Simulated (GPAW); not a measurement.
Entries from a set of simulations; values are calculated unless marked as measured.

**Ballistic transport through graphene, current along zigzag, 2 cells wide; one C replaced by Al, cheap and dear**

The cell holds 96 atoms: 95 C and 1 Al. Cell: a = 8.522 Å, b = 12.000 Å, c = 29.520 Å, α = 90.0°, β = 90.0°, γ = 90.0°. Regions: left lead, 40 atoms (40 C); channel, 16 atoms (15 C and 1 Al); right lead, 40 atoms (40 C). Vacuum lies along b. The structure is stacked along c, and the current runs across the ab planes.

* method: GPAW LCAO, PAW setups; Landauer transmission from Green's functions with principal layers (ASE), zero bias (and 1 further level or step)
* program: GPAW 26.7.0
* settings of one run: szp(dzp) basis, PBE, grid spacing 0.2 Å, smearing width 0.1 eV, energies (-1.5, 1.5, 0.075) eV, broadening 0.001 eV, 5×1×2 SCF mesh, 9 k-points along the leads, period 7.38 Å, temperature 77 K, bias (0.1, 0.2, 0.5, 1, 1.5, 2) V, repeats 2
* cost: 4 runs, 64 min in all on 1 thread of Arm Neoverse V1, shared host (the runs of this entry)
* notes: The geometry was built from estimated bond lengths and not relaxed, so the numbers describe this model structure. The run had no spin polarisation, so a magnetic state, which chains and small molecules with open shells often have, wasn’t tested. The currents use the zero-bias T(E) throughout, which holds only while the bias is small against the distance to the nearest feature.
* conductance: 0.0944 G₀
* transmission at the Fermi level, mean of the spins: 0.0944

In the szp basis the junction conducts 0.0944 G₀ at 77 K, with T = 0.0944 a spin at the Fermi level; the sz basis reaches that conductance within 10 %. Measured against the first run (szp), the nearest curve is that of szp-RPBE (r.m.s. 0.016) and the farthest that of sz (0.051).

[Hosts, paths, dates, database ids (printed as entryN), source tags and the programs' standing remarks are cut or masked in the printed files.]
